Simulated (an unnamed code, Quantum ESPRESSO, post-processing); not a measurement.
Computed results, one entry a study.

```json
{"subject": "Ballistic transmission: In chain with one bond drawn out by 1.5 Å", "lattice_ang": [[7.5, 0.0, 0.0], [0.0, 7.5, 0.0], [0.0, 0.0, 31.0]], "atoms": [["In", 0.5, 0.5, 0.0], ["In", 0.5, 0.5, 0.0952], ["In", 0.5, 0.5, 0.1903], ["In", 0.5, 0.5, 0.2855], ["In", 0.5, 0.5, 0.3806], ["In", 0.5, 0.5, 0.5242], ["In", 0.5, 0.5, 0.6194], ["In", 0.5, 0.5, 0.7145], ["In", 0.5, 0.5, 0.8097], ["In", 0.5, 0.5, 0.9048]], "method": "plane-wave DFT, LDA, GBRV ultrasoft pseudopotentials (and 3 further levels or steps)", "program": "Quantum ESPRESSO 7.5, the unnamed code and post-processing", "settings_of_one_run": "cutoff 34 Ry, smearing, Marzari-Vanderbilt smearing, smearing width 0.01 Ry, SCF threshold 1.00e-7 Ry, gbrv-lda-1.5 potentials, 1×1×3 k-mesh, mpi ranks 4, pools 1, omp threads 1", "notes": "The geometry is as built, not relaxed, and the leads are short.", "results": {"conductance_from_t_at_the_fermi_level_a_cell": "1.14 G₀", "lead_channels_per_spin": "3.00", "the_same_conductance_by_dft": "0.920 G₀"}}
```

Wall times in the study that this comes from, which may hold more runs than are used here (LDA, In, 10 atoms), on shared hosts:

| program | run | k-mesh | cutoff | hardware | wall time |
| --- | --- | --- | --- | --- | --- |
| unnamed code | SCF and transmission | 1×1×4 | 420 eV | 4 threads of Arm Neoverse V2 | 27 s |

Each time is that of one step. Some steps read the files of earlier runs, which need not all be listed here.

[Logs are printed without paths, hosts, clocks, repeated set-up lines and the standing remarks that a program may print on its own settings, such as how far it seeks lower states.]

[Hosts, paths, dates, database ids (printed as entryN), source tags and the programs' standing remarks are cut or masked in the printed files.]

[Maps of the electrostatic potential energy from the unnamed code leave out the sawtooth potential of an applied field or a dipole correction, so their vacuum need not be flat; planar profiles and work functions include it.]
